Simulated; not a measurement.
# Bi on Au(110), hollow start, 2x2 cell: work function, bands and core levels, part 3 of 4

Aim: how the adsorbate changes the work function, the valence spectrum and the core levels in Bi on Au(110), hollow start, 2x2 cell. Spin–orbit coupling is left out of the bands throughout.

DFT, PBE, plane-wave PAW, scalar-relativistic; PAW set soft_1.

So far, work function, upper face (eV): step 2 (the clean face) 4.98; step 3 (relaxation) 4.35.

## (4) Layer-resolved bands, DOS and potential (continued)

The DOS has structure finer than the step of the table below, so its rows give means over 1 eV, whole bins alone (the curve runs from -24.7 to 4.88 eV). Peaks (eV: height): total -22.7: 34.9, -11.0: 7.16, -3.8: 59.6, -2.1: 57.2; Au 5d -3.8: 56.0, -2.1: 55.2; Au 6s -6.1: 6.72, 0.0: 4.04, 0.8: 4.72, 3.2: 3.87; Au 6p* 4.0: 6.58; Bi 6p -2.8: 0.737, -0.6: 1.32, 1.3: 0.862, 2.2: 0.664.

* holds the states left over by the projection beside any projected weight of its own. Table of DOS by E, zero at the Fermi level; means over each step; values in states/eV/cell:

| E (eV) | total | Au 5d | Au 6s | Au 6p* | Bi 6p | Bi 6s | Bi 5d |
| --- | --- | --- | --- | --- | --- | --- | --- |
| -24 | 0 | 0 | 0 | 0 | 0 | 0 | 0 |
| -23 | 9.74 | 0.00922 | 0.00567 | 2.5e-4 | 6.5e-5 | 2.9e-5 | 9.72 |
| -22 | 0.264 | 2.4e-4 | 1.4e-4 | 0 | 0 | 0 | 0.264 |
| -21 | 0 | 0 | 0 | 0 | 0 | 0 | 0 |
| -20 | 0 | 0 | 0 | 0 | 0 | 0 | 0 |
| -19 | 0 | 0 | 0 | 0 | 0 | 0 | 0 |
| -18 | 0 | 0 | 0 | 0 | 0 | 0 | 0 |
| -17 | 0 | 0 | 0 | 0 | 0 | 0 | 0 |
| -16 | 0 | 0 | 0 | 0 | 0 | 0 | 0 |
| -15 | 0 | 0 | 0 | 0 | 0 | 0 | 0 |
| -14 | 0 | 0 | 0 | 0 | 0 | 0 | 0 |
| -13 | 0 | 0 | 0 | 0 | 0 | 0 | 0 |
| -12 | 1.7e-4 | 0 | 2.0e-5 | 0 | 0 | 1.3e-4 | 0 |
| -11 | 2.00 | 0.113 | 0.237 | 0.00835 | 0.0137 | 1.63 | 1.8e-4 |
| -10 | 0 | 0 | 0 | 0 | 0 | 8.0e-6 | 0 |
| -9 | 0.0376 | 6.8e-4 | 0.0354 | 3.4e-4 | 1.3e-4 | 0.00108 | 0 |
| -8 | 1.72 | 0.0634 | 1.60 | 0.0195 | 0.00777 | 0.0317 | 7.2e-5 |
| -7 | 4.08 | 1.00 | 2.96 | 0.0566 | 0.0367 | 0.0292 | 4.6e-4 |
| -6 | 23.0 | 17.5 | 5.09 | 0.181 | 0.193 | 0.0386 | 0.00292 |
| -5 | 36.8 | 33.5 | 2.59 | 0.360 | 0.322 | 0.0803 | 0.00313 |
| -4 | 51.6 | 48.7 | 1.83 | 0.618 | 0.394 | 0.0391 | 0.00265 |
| -3 | 48.5 | 45.9 | 1.55 | 0.451 | 0.558 | 0.0384 | 0.00187 |
| -2 | 45.3 | 43.3 | 1.41 | 0.271 | 0.346 | 0.0234 | 0.00106 |
| -1 | 8.62 | 4.18 | 3.08 | 0.483 | 0.858 | 0.0134 | 3.0e-4 |
| 0 | 6.75 | 1.94 | 2.92 | 0.993 | 0.896 | 0.00446 | 3.3e-4 |
| 1 | 7.89 | 1.28 | 3.97 | 1.91 | 0.718 | 0.0158 | 6.6e-4 |
| 2 | 7.41 | 0.732 | 3.25 | 2.84 | 0.563 | 0.0212 | 6.2e-4 |
| 3 | 7.46 | 0.498 | 3.15 | 3.44 | 0.354 | 0.0163 | 4.9e-4 |
| 4 | 8.51 | 0.314 | 2.17 | 5.72 | 0.296 | 0.00532 | 3.5e-4 |

Sums over each group's atoms; a table of it gives point samples, which can step over narrow peaks. The DOS of the group by E, zero at the Fermi level; 7 of 11 lines; values in states/eV:

| E (eV) | other layers: Au 5d | layer 3: Au 5d | layer 1: Au 5d | layer 2: Au 5d | other layers: Au 6s | layer 1: Au 6s | layer 3: Au 6s |
| --- | --- | --- | --- | --- | --- | --- | --- |
| -10 | 0 | 0 | 0 | 0 | 0 | 0 | 0 |
| -8 | 0.0214 | 0.00595 | 0.0190 | 0.0155 | 0.528 | 0.0984 | 0.675 |
| -6 | 4.52 | 6.88 | 2.24 | 5.35 | 1.93 | 1.04 | 1.26 |
| -4 | 19.1 | 11.0 | 11.9 | 9.34 | 0.845 | 0.456 | 0.310 |
| -2 | 26.0 | 10.3 | 7.77 | 8.73 | 0.603 | 0.349 | 0.102 |
| 0 | 0.808 | 0.491 | 0.449 | 0.532 | 1.64 | 0.531 | 0.752 |
| 2 | 0.248 | 0.126 | 0.145 | 0.134 | 1.14 | 0.613 | 0.491 |
| 4 | 0.127 | 0.0748 | 0.0670 | 0.0730 | 0.946 | 0.553 | 0.486 |

This run's widths, added to any smearing of the DOS itself: Gaussian 0.6 eV, Lorentzian 0.1 eV plus 0.08 an eV of depth. The intensity by binding energy, zero at the Fermi level; values in % of the maximum within 13 eV:

| binding energy (eV) | 21.2 eV | 100 eV | 1486.7 eV | 8047.8 eV |
| --- | --- | --- | --- | --- |
| -1 | 1.41 | 1.48 | 1.43 | 1.47 |
| 0 | 6.11 | 5.66 | 5.52 | 6.60 |
| 1 | 17.0 | 15.8 | 16.5 | 18.5 |
| 2 | 84.8 | 81.0 | 87.0 | 88.2 |
| 3 | 96.4 | 97.5 | 95.5 | 95.0 |
| 4 | 95.4 | 96.8 | 94.4 | 93.8 |
| 5 | 66.5 | 66.8 | 66.1 | 66.4 |
| 6 | 35.1 | 34.5 | 35.7 | 37.4 |
| 7 | 7.88 | 8.07 | 8.34 | 9.72 |
| 8 | 2.64 | 2.93 | 2.94 | 3.72 |
| 9 | 1.39 | 1.70 | 1.54 | 1.80 |
| 10 | 1.04 | 1.42 | 1.17 | 1.51 |
| 11 | 1.32 | 1.89 | 1.52 | 2.63 |
| 12 | - | 1.18 | 0.818 | 1.14 |
| 13 | - | 0.999 | 0.574 | 0.653 |
| 14 | - | 1.03 | 0.511 | 0.537 |
| 15 | - | 1.17 | 0.506 | 0.508 |
| 16 | - | 1.42 | 0.546 | 0.531 |
| 17 | - | 1.84 | 0.644 | 0.611 |
| 18 | - | 2.58 | 0.835 | 0.778 |
| 19 | - | 3.96 | 1.22 | 1.12 |
| 20 | - | 6.96 | 2.06 | 1.88 |
| 21 | - | 15.0 | 4.33 | 3.93 |
| 22 | - | 39.1 | 11.2 | 10.1 |
| 23 | - | 54.2 | 15.5 | 14.0 |
| 24 | - | 23.7 | 6.81 | 6.15 |

Maxima picked by a test of local sharpness, so broad peaks and shoulders can be missing; peaks within 0.45 eV of a curve's cut are left out. Valence peaks, by row:

| photon energy (eV) | binding energy (eV) | height (% of the maximum within 13 eV) | main shell | its share (%) |
| --- | --- | --- | --- | --- |
| 21.2 | 3.8 | 96.57 | Au 5d | 98.89 |
| 21.2 | 2.55 | 100 | Au 5d | 98.79 |
| 100 | 22.75 | 57.18 | Bi 5d | 99.84 |
| 100 | 3.8 | 98.15 | Au 5d | 99.2 |
| 100 | 2.6 | 100 | Au 5d | 99.19 |
| 1487 | 22.75 | 16.35 | Bi 5d | 99.48 |
| 1487 | 3.85 | 95.51 | Au 5d | 99.2 |
| 1487 | 2.45 | 100 | Au 5d | 99.31 |
| 8048 | 22.75 | 14.77 | Bi 5d | 99.39 |
| 8048 | 3.85 | 94.93 | Au 5d | 97.74 |
| 8048 | 2.45 | 100 | Au 5d | 98.11 |

The planar mean, electrostatic potential oscillates, so the rows of the table below give means over windows of 1.42 Å about each position, cut where the curve ends. Its maxima inside the range that stand out by 2 % of the span (Å: eV): 8.2: -6.17, 9.7: -6.51, 11.2: -5.78, 12.6: -7.26. Its minima: 7.5: -7.95, 9.0: -8.58, 10.4: -8.62, 11.9: -8.54, 13.4: -8.60.

From the Fermi level. The planar mean, electrostatic potential by z; means over each step:

| z (Å) | planar mean, electrostatic potential (eV) |
| --- | --- |
| 0.71 | 4.90 |
| 2.13 | 4.98 |
| 3.55 | 4.97 |
| 4.97 | 4.92 |
| 6.39 | 1.78 |
| 7.81 | -6.94 |
| 9.23 | -7.55 |
| 10.65 | -7.41 |
| 12.07 | -7.67 |
| 13.49 | -6.96 |
| 14.91 | 0.476 |
| 16.33 | 4.00 |
| 17.75 | 4.35 |
| 19.17 | 4.36 |
| 20.59 | 4.36 |
| 22.01 | 4.52 |

Shapes are the site's partial DOS without matrix elements, which overweights lines from ligand s bands. Intensity, Au L-beta5 against emission energy less the core level's binding energy, zero at the Fermi level; read off at these points:

| emission energy less the core level's binding energy (eV) | intensity, Au L-beta5 (% of the unpolarised maximum) |
| --- | --- |
| -24.0 | 2.29 |
| -23.0 | 2.53 |
| -22.0 | 2.81 |
| -21.0 | 3.14 |
| -20.0 | 3.52 |
| -19.0 | 3.99 |
| -18.0 | 4.56 |
| -17.0 | 5.25 |
| -16.0 | 6.11 |
| -15.0 | 7.21 |
| -14.0 | 8.62 |
| -13.0 | 10.5 |
| -12.0 | 13.0 |
| -11.0 | 16.4 |
| -10.0 | 21.3 |
| -9.0 | 28.4 |
| -8.0 | 38.7 |
| -7.0 | 53.0 |
| -6.0 | 70.5 |
| -5.0 | 87.4 |
| -4.0 | 98.3 |
| -3.4 | 100.0 |
| -3.0 | 98.7 |
| -2.0 | 87.4 |
| -1.0 | 69.0 |
| 0.0 | 50.6 |
| 1.0 | 36.5 |

Sums over each group's atoms; left-over states aren't shared out by site. Site centres, by row:

| group | element | shell | occupied states | centre of occupied part (eV) | centre up to the window's top (eV) |
| --- | --- | --- | --- | --- | --- |
| adsorbate | Bi | 6s | 1.925 | -10.07 | -9.682 |
| adsorbate | Bi | 6p | 3.218 | -2.491 | -0.5875 |
| adsorbate | Bi | 5d | 9.997 | -22.72 | -22.71 |
| layer 1 | Au | 6s | 4.352 | -4.24 | -1.553 |
| layer 1 | Au | 5d | 39.01 | -3.566 | -3.459 |
| layer 2 | Au | 6s | 4.27 | -4.961 | -2.015 |
| layer 2 | Au | 5d | 39 | -3.798 | -3.687 |
| layer 3 | Au | 6s | 4.275 | -5.061 | -2.109 |
| layer 3 | Au | 5d | 39.04 | -3.796 | -3.692 |
| other layers | Au | 6s | 8.834 | -4.162 | -1.652 |
| other layers | Au | 5d | 78.24 | -3.416 | -3.325 |

Shapes are the site's partial DOS without matrix elements, which overweights lines from ligand s bands. Emission peaks, by row:

| line | energy (eV) | height (%) |
| --- | --- | --- |
| Au L-beta5 | -3.45 | 100 |

The spectra weight each projected shell by its atomic cross section (Dirac–Hartree–Slater) and angular factor, for unpolarised light with the analyser at 54.7° from the beam. Broadening, on top of any smearing of the DOS itself: a Gaussian of 0.6 eV and a Lorentzian of 0.1 eV plus 0.08 times the binding energy (full widths), Fermi edge at 77 K. Each atom is damped by exp[−depth/(λ cos θ)], θ = 60° from the normal, λ from the universal curve. Curves are cut 10 eV under the photon energy, above any shell that the free atom's threshold puts out of reach, or at the lower edge of the window: 11.2 eV at 21.2 eV, 24.8 eV at 100 eV, 24.8 eV at 1486.7 eV and 24.8 eV at 8047.8 eV. A star in tables and legends marks shells that hold the states left over by the projection (1.1 % of the filled ones), a stand-in for orbitals that the files don't project on. Dipole terms alone, which is rough above 3 keV; no background, satellites or final-state effects.

How the area divides among the shells (%):

| shell | 21.2 eV | 100 eV | 1486.7 eV | 8047.8 eV |
| --- | --- | --- | --- | --- |
| Bi 6p | 1.6 | 0.5 | 0.3 | 0.7 |
| Bi 5d | 0.0 | 29.7 | 10.7 | 9.5 |
| Au 6s | 0.3 | 0.4 | 1.1 | 3.5 |
| Au 5d | 97.7 | 69.3 | 87.6 | 85.3 |

Cross sections used, in Mb an electron:

| shell | 21.2 eV | 100 eV | 1486.7 eV | 8047.8 eV |
| --- | --- | --- | --- | --- |
| Bi 6p | 1.4 | 0.019 | 3.6e-4 | 1.7e-5 |
| Bi 5d | - | 0.42 | 0.0041 | 7.5e-5 |
| Au 6s | 0.081 | 0.0087 | 2.8e-4 | 1.5e-5 |
| Au 5d | 3.0 | 0.18 | 0.0024 | 3.9e-5 |

Regions along c: top from 12.7 to 18.8 Å, middle from 10.1 to 12.7 Å, bottom from 3.5 to 10.1 Å.

The largest force component on a free atom is 0.020 eV/Å, so the atoms are at rest for these settings too. At the Fermi level the DOS is 8.71 states/eV a cell.

## (5) Before relaxation

The unrelaxed cell shows how much of the result comes from relaxation.

Input file input.yaml:

```yaml
crystal:
  lattice:
    - [8.32, 0.0, 0.0]
    - [0.0, 5.8831284195, 0.0]
    - [0.0, 0.0, 22.7331284195]
  atoms:
    - { symbol: Bi, position: [0.25154077, 0.25, 0.670085003] }
    - { symbol: Au, position: [0.0, 0.0, 0.58870597] }
    - { symbol: Au, position: [0.5, 0.0, 0.58870597] }
    - { symbol: Au, position: [0.0, 0.5, 0.58870597] }
    - { symbol: Au, position: [0.5, 0.5, 0.58870597] }
    - { symbol: Au, position: [0.25, 0.25, 0.524008227] }
    - { symbol: Au, position: [0.75, 0.25, 0.524008227] }
    - { symbol: Au, position: [0.25, 0.75, 0.524008227] }
    - { symbol: Au, position: [0.75, 0.75, 0.524008227] }
    - { symbol: Au, position: [0.0, 0.0, 0.459310484] }
    - { symbol: Au, position: [0.5, 0.0, 0.459310484] }
    - { symbol: Au, position: [0.0, 0.5, 0.459310484] }
    - { symbol: Au, position: [0.5, 0.5, 0.459310484] }
    - { symbol: Au, position: [0.25, 0.25, 0.39461274] }
    - { symbol: Au, position: [0.75, 0.25, 0.39461274] }
    - { symbol: Au, position: [0.25, 0.75, 0.39461274] }
    - { symbol: Au, position: [0.75, 0.75, 0.39461274] }
    - { symbol: Au, position: [0.0, 0.0, 0.329914997] }
    - { symbol: Au, position: [0.5, 0.0, 0.329914997] }
    - { symbol: Au, position: [0.0, 0.5, 0.329914997] }
    - { symbol: Au, position: [0.5, 0.5, 0.329914997] }
kpoints:
  mp_grid: { grid: [6, 6, 1] }
scf:
  occupations: { method: fermi_dirac, width: 0.05 }
  n_extra_bands: 28
hamiltonian:
  xc: pbe
  pseudopotentials: { kind: paw, paw: { folder: soft_1 } }
output:
  forces: true
  write_potential: true
  volumetric_format: []
  dos:
    projected:
      site_lists:
        adsorbate: [0]
        layer_1: [1, 2, 3, 4]
        layer_2: [5, 6, 7, 8]
        layer_3: [9, 10, 11, 12]
        other_layers: [13, 14, 15, 16, 17, 18, 19, 20]
    de: 0.05
    e_range: [-30, 12]
    method: { smearing: { sigma: 0.15, scheme: gaussian } }
  eigenstates:
    kpoints:
      - [0.0, 0.0, 0.0]
      - [-0.125, 0.0, 0.0]
      - [-0.25, 0.0, 0.0]
      - [-0.375, 0.0, 0.0]
      - [0.5, 0.0, 0.0]
      - [0.375, 0.0, 0.0]
      # [... 9 more points ...]
      - [0.0, -0.2, 0.0]
      - [0.0, -0.1, 0.0]
    e_range: [-8.0, 4.0]
    unfold:
      supercell_matrix: [[2, 0, 0], [0, 2, 0], [0, 0, 1]]
      layers:
        axis: 3
        edges: [0.15396, 0.443135, 0.443235, 0.556762, 0.556862, 0.846038]
efield:
  axis: 3
  dipole_correction: true
```

The run is started by

```
$ dft run input.yaml --threads 8 --pin off --max-ram 40960MiB --backend cuda --events-out ev --progress --plain --runs-dir out
```

Numbers of over 12 decimals in the logs are rounded to 6 here.

Log:

```text
[...]
Crystal: 21 atoms, lattice volume = 1112.733 Å³
Basis set: ecut = 420 eV, 21687 PW (Γ), exchange–correlation on 120×80×320 points (8 copies of the dense FFT grid, shifted against one another)
Bands: 226, of which v1, the nominal top of the filled ones, is band 198 counted from 1 (197 counted from 0)
Symmetry: 2 space group operations
[...]
k-points: 16 of 36 (time reversal used)
[...]
SCF iter   1: F=—  HF=-275422.593110 eV  |F-HF|=—  |Δ(HF+E_count)|=         —  Δρ=3.54e-2  dr2=1.79e1  ethr=3.10e-3  p=-0.000 e·Å  D=-2.57e-6 V/Å  ΔV_dip=0.00 eV  dr2_dipole=1.92e-2  V_vac-E_F(+/−)=4.35/4.35 eV  ⟨swp⟩=6.6  Hψ=14286  notcnv=0  defer=57
[...]
SCF iter   6: F=—  HF=-275418.029520 eV  |F-HF|=—  |Δ(HF+E_count)|=   6.57e-3  Δρ=1.25e-4  dr2=3.23e-4  ethr=5.46e-7  p=0.188 e·Å  D=3.05e-2 V/Å  ΔV_dip=-0.69 eV  dr2_dipole=2.23e-5  V_vac-E_F(+/−)=4.25/4.94 eV  ⟨swp⟩=2.4  Hψ=5561  notcnv=0  defer=262
[...]
SCF iter   8: F=—  HF=-275418.023938 eV  |F-HF|=—  |Δ(HF+E_count)|=   7.26e-3  Δρ=1.59e-5  dr2=5.04e-6  ethr=6.25e-9  p=0.192 e·Å  D=3.12e-2 V/Å  ΔV_dip=-0.71 eV  dr2_dipole=5.10e-7  V_vac-E_F(+/−)=4.23/4.94 eV  ⟨swp⟩=2.2  Hψ=5309  notcnv=0  defer=262
[...]
SCF 1 converged in 10 iterations: F = -275418.023940 eV  dr2 = 8.66e-8
[...]
SCF converged after 10 iterations
[...]
```

Run time: 6.6 s. Hardware: 1 × NVIDIA GB200 with 8 threads of Arm Neoverse V2, shared host; peak memory 4.2 GiB.

This step gave:

| Item | Value |
| --- | --- |
| free energy | -275418.0239 eV |
| energy at zero smearing | -275417.9826 eV |
| smearing term TS | 0.08269 eV |
| Fermi energy | 3.457 eV |
| share of occupied states in no projected shell | 0.0107 of the occupied states in the window |
| DOS at the Fermi level | 9.632 states/eV/cell |
| work function, upper face | 4.231 eV |
| work function, lower face | 4.943 eV |

A(k,E), total over k along the path and E. Zero: Fermi level.

Values in eV⁻¹, 12 rows by 16 columns, each cell a mean:
```
0.6 0.7 1.1 1.3 1.4 0.4 1.1 0.7 0.7 1.1 2.1 4.0 0.7 0.7 0.7 0.6
0.5 0.9 0.6 1.0 0.5 0.6 0.6 1.0 0.7 1.1 1.5 1.1 1.3 0.7 0.8 0.5
1.0 0.9 1.1 0.5 0.7 0.6 0.5 1.4 1.7 1.5 0.9 1.0 1.3 1.1 1.1 1.1
1.1 1.0 1.0 0.9 0.7 0.5 0.6 1.4 2.7 2.2 1.7 1.4 1.4 1.4 1.2 1.1
1.6 1.4 0.8 0.7 0.7 0.9 1.0 1.6 1.0 0.8 0.8 0.8 1.6 1.7 1.7 1.6
5.2 4.3 3.9 4.0 3.6 3.2 4.2 5.0 4.7 4.0 4.3 4.6 2.9 2.4 3.3 5.0
6.0 6.5 6.5 6.0 6.5 6.8 7.4 6.3 6.1 6.1 5.1 4.7 6.3 5.8 6.3 6.2
6.2 6.6 6.5 6.3 5.9 6.2 4.9 3.3 3.5 4.8 4.9 4.4 4.8 7.0 6.8 6.1
5.3 4.9 5.1 5.6 5.8 5.1 4.5 4.7 4.5 4.2 5.4 6.5 6.9 6.9 6.0 5.5
2.5 2.8 2.9 3.0 3.3 4.3 4.1 3.9 3.8 3.9 3.7 3.2 3.1 3.4 3.0 2.5
3.0 2.3 2.1 2.0 1.8 1.3 2.0 2.7 2.8 2.3 2.0 1.9 1.8 1.5 2.6 3.2
0.8 1.0 0.4 0.5 0.3 0.8 0.5 0.2 0.2 0.2 0.2 0.2 0.2 0.2 0.3 0.5
```
Columns: k along the path (Å⁻¹) from 0 to 3.65 (not evenly spaced); rows upwards: E (eV) from -7.7 to 3.49.

Peaks of A(k,E) at the labelled points: for each region the eleven nearest the zero at most, each over 6 % of that point's highest, less those above the energy where the solved bands run out; weight and spread sum the levels within three half widths or 0.3 eV, so near peaks share levels. Peaks of the spectral function, the first 40 of 176 rows:

| point | weight on | E (eV) | A (1/eV) | weight near the peak | rms spread of levels (eV) |
| --- | --- | --- | --- | --- | --- |
| X | total | -3.74 | 6.131 | 5.989 | 0.238 |
| X | total | -3.16 | 7.414 | 5.967 | 0.236 |
| X | total | -2.82 | 6.392 | 4.872 | 0.185 |
| X | total | -1.92 | 10.33 | 7.938 | 0.181 |
| X | total | -1.28 | 2.828 | 1.594 | 0.237 |
| X | total | -0.84 | 2.101 | 1.389 | 0.207 |
| X | total | -0.26 | 1.86 | 0.791 | 0.086 |
| X | total | 0.54 | 1.214 | 0.465 | 0.072 |
| X | total | 1.08 | 2.004 | 1.011 | 0.159 |
| X | total | 2.46 | 0.937 | 0.558 | 0.141 |
| X | total | 3.48 | 0.926 | 0.428 | 0.082 |
| X | top | -3.16 | 2.156 | 1.545 | 0.204 |
| X | top | -2.82 | 1.58 | 1.368 | 0.177 |
| X | top | -2.24 | 2.125 | 1.839 | 0.168 |
| X | top | -2 | 2.499 | 1.893 | 0.17 |
| X | top | -1.26 | 0.754 | 0.607 | 0.233 |
| X | top | -0.84 | 0.904 | 0.543 | 0.2 |
| X | top | -0.24 | 0.452 | 0.181 | 0.088 |
| X | top | 0.54 | 0.407 | 0.18 | 0.074 |
| X | top | 1.08 | 0.24 | 0.158 | 0.273 |
| X | top | 1.46 | 0.169 | 0.124 | 0.195 |
| X | top | 2.48 | 0.474 | 0.286 | 0.133 |
| X | middle | -5.94 | 0.966 | 0.377 | 0.131 |
| X | middle | -4.88 | 2.295 | 0.941 | 0.038 |
| X | middle | -4.1 | 4.215 | 2.98 | 0.184 |
| X | middle | -3.48 | 1.683 | 1.434 | 0.251 |
| X | middle | -3.16 | 1.958 | 1.665 | 0.251 |
| X | middle | -2.82 | 1.871 | 1.32 | 0.193 |
| X | middle | -1.96 | 3.123 | 2.333 | 0.174 |
| X | middle | -1.26 | 0.846 | 0.463 | 0.229 |
| X | middle | -0.84 | 0.592 | 0.409 | 0.207 |
| X | middle | -0.26 | 0.428 | 0.172 | 0.089 |
| X | middle | 0.54 | 0.26 | 0.102 | 0.077 |
| X | bottom | -4.88 | 2.026 | 0.799 | 0.042 |
| X | bottom | -4.08 | 3.716 | 2.864 | 0.228 |
| X | bottom | -3.7 | 2.792 | 2.807 | 0.26 |
| X | bottom | -3.16 | 3.296 | 2.754 | 0.243 |
| X | bottom | -2.82 | 2.938 | 2.18 | 0.182 |
| X | bottom | -1.88 | 4.998 | 3.709 | 0.184 |
| X | bottom | -1.28 | 1.23 | 0.515 | 0.211 |

This run's widths, added to any smearing of the DOS itself: Gaussian 0.2 eV, Lorentzian 0.1 eV plus 0.05 an eV of depth. Table of intensity by binding energy, zero at the Fermi level; values in % of the maximum within 13 eV:

| binding energy (eV) | 21.2 eV | 40.8 eV | 100 eV | 1486.7 eV | 5414.7 eV |
| --- | --- | --- | --- | --- | --- |
| 0 | 5.51 | 4.44 | 4.65 | 4.70 | 5.42 |
| 2 | 94.0 | 92.0 | 92.7 | 94.7 | 94.9 |
| 4 | 90.9 | 91.6 | 91.6 | 90.6 | 90.5 |
| 6 | 32.1 | 31.0 | 31.8 | 33.1 | 34.1 |
| 8 | 1.67 | 1.59 | 1.79 | 1.96 | 2.39 |
| 10 | 0.879 | 0.658 | 0.948 | 0.998 | 1.38 |
| 12 | - | 0.348 | 0.489 | 0.403 | 0.454 |
| 14 | - | 0.266 | 0.443 | 0.291 | 0.302 |
| 16 | - | 0.272 | 0.560 | 0.300 | 0.304 |
| 18 | - | 0.392 | 0.966 | 0.441 | 0.442 |
| 20 | - | 0.952 | 2.61 | 1.09 | 1.08 |
| 22 | - | 7.68 | 22.0 | 8.81 | 8.75 |
| 24 | - | 3.72 | 10.6 | 4.27 | 4.24 |

Maxima picked by a test of local sharpness, so broad peaks and shoulders can be missing; peaks within 0.45 eV of a curve's cut are left out. Valence peaks, by row:

| photon energy (eV) | binding energy (eV) | height (% of the maximum within 13 eV) | main shell | its share (%) |
| --- | --- | --- | --- | --- |
| 21.2 | 3.8 | 96.16 | Au 5d | 99.24 |
| 21.2 | 2.25 | 100 | Au 5d | 99.21 |
| 40.8 | 22.75 | 17.45 | Bi 5d | 99.7 |
| 40.8 | 3.8 | 97.26 | Au 5d | 99.83 |
| 40.8 | 2.3 | 100 | Au 5d | 99.81 |
| 100 | 22.75 | 50.07 | Bi 5d | 99.89 |
| 100 | 3.8 | 97.11 | Au 5d | 99.56 |
| 100 | 2.3 | 100 | Au 5d | 99.6 |
| 1487 | 22.75 | 20.03 | Bi 5d | 99.73 |
| 1487 | 3.8 | 95.68 | Au 5d | 99.3 |
| 1487 | 2.2 | 100 | Au 5d | 99.47 |
| 5415 | 22.75 | 19.91 | Bi 5d | 99.72 |
| 5415 | 3.8 | 95.5 | Au 5d | 98.56 |
| 5415 | 2.2 | 100 | Au 5d | 98.92 |

The planar mean, electrostatic potential oscillates, so the rows of the table below give means over windows of 1.42 Å about each position, cut where the curve ends. Its maxima inside the range that stand out by 2 % of the span (Å: eV): 2.0: 4.94, 8.2: -6.19, 9.7: -6.55, 11.2: -6.53, 12.6: -6.30, 14.5: 1.20. Its minima: 7.5: -7.97, 9.0: -8.60, 10.4: -8.68, 11.9: -8.63, 13.4: -8.12, 15.2: 0.533.

From the Fermi level. The planar mean, electrostatic potential by z; means over each step:

| z (Å) | planar mean, electrostatic potential (eV) |
| --- | --- |
| 0.71 | 4.80 |
| 2.13 | 4.94 |
| 3.55 | 4.94 |
| 4.97 | 4.88 |
| 6.39 | 1.76 |
| 7.81 | -6.96 |
| 9.23 | -7.59 |
| 10.65 | -7.66 |
| 12.07 | -7.55 |
| 13.49 | -6.11 |
| 14.91 | 0.769 |
| 16.33 | 3.16 |
| 17.75 | 4.20 |
| 19.17 | 4.23 |
| 20.59 | 4.23 |
| 22.01 | 4.35 |

Spectra as before, but with a recipe of its own (widths, and in some runs the light), which changes peak heights and what is resolved: Gaussian 0.2 eV, Lorentzian 0.1 eV plus 0.05 times the binding energy, unpolarised light, analyser at 60°, emission 0° from the normal, Fermi edge at 300 K; some photon energies differ too.

Levels are drawn here with a half width of 0.15 eV, so heights of A(k,E) don't compare between steps with other widths.

The two runs compared:

| quantity | this run | base run | difference |
| --- | --- | --- | --- |
| work function, upper face (eV) | 4.2311 | 4.3569 | -0.126 |
| work function, lower face (eV) | 4.9434 | 4.9751 | -0.0317 |
| DOS at the Fermi level (states/eV/cell) | 9.6319 | 8.7133 | 0.919 |

One result that differs is the work function, upper face, 4.23 eV against 4.36 eV.

(Part 3 of 4 ends here.)

[Logs are printed without paths, hosts, clocks, repeated set-up lines and the standing remarks that a program may print on its own settings, such as how far it seeks lower states.]

[Hosts, paths, dates, database ids (printed as entryN), source tags and the programs' standing remarks are cut or masked in the printed files.]

[Maps of the electrostatic potential energy from the program leave out the sawtooth potential of an applied field or a dipole correction, so their vacuum need not be flat; work functions include it.]
